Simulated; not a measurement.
# Calculated records

```xyz
14
Lattice="3.563 0.000 0.000 -1.781 3.086 0.000 0.000 0.000 40.956" Properties=species:S:1:pos:R:3 subject="WSi2As4 bilayer (AB) in a perpendicular field" method="plane-wave DFT, PBE-D3(BJ), built-in PAW (and 3 further levels or steps)" program="unnamed code" settings_of_one_run="cutoff 420 eV, 18×18×1 k-mesh, Fermi-Dirac occupations, smearing width 0.05 eV, 2 layers, stack WSi2As4 bilayer (AB), PAW set soft 2" cost="10 runs, 65 min in all on 4 threads of Arm Neoverse V1, shared host (the runs of this entry)" notes="The program’s warnings: xc potential rough in thin density. Semilocal functionals give gaps that are too small, and excitons are not included. The field series itself is without spin-orbit coupling. The outer anions sit over the metal atoms, one of several polytypes of such layers and not the lowest for every compound." gap_without_field="0.700 eV" ionisation_energy_upper_face="4.73 eV" electron_affinity_upper_face="4.03 eV" step_between_the_vacuum_levels="0.0365 eV" equivalent_conductor_thickness_atoms_held="23.9 Å" largest_split_over_2k_that_stays_linear_in_k_at_0_v_a="0.106 eV Å" largest_split_over_2k_that_stays_linear_in_k_at_0p2_v_a="0.247 eV Å"
As    0.000    0.000    9.000
Si    0.000    2.057   10.128
As    0.000    2.057   12.471
W     0.000    0.000   13.974
As    0.000    2.057   15.477
Si    0.000    2.057   17.818
As    0.000    0.000   18.945
As    0.000    2.057   22.013
Si    1.781    1.029   23.138
As    1.781    1.029   25.480
W     0.000    2.057   26.982
As    1.781    1.029   28.485
Si    1.781    1.029   30.828
As    0.000    2.057   31.956
```

[Logs are printed without paths, hosts, clocks, repeated set-up lines and the standing remarks that a program may print on its own settings, such as how far it seeks lower states.]

[Hosts, paths, dates, database ids (printed as entryN), source tags and the programs' standing remarks are cut or masked in the printed files.]

[Maps of the electrostatic potential energy from the program leave out the sawtooth potential of an applied field or a dipole correction, so their vacuum need not be flat; planar profiles and work functions include it.]
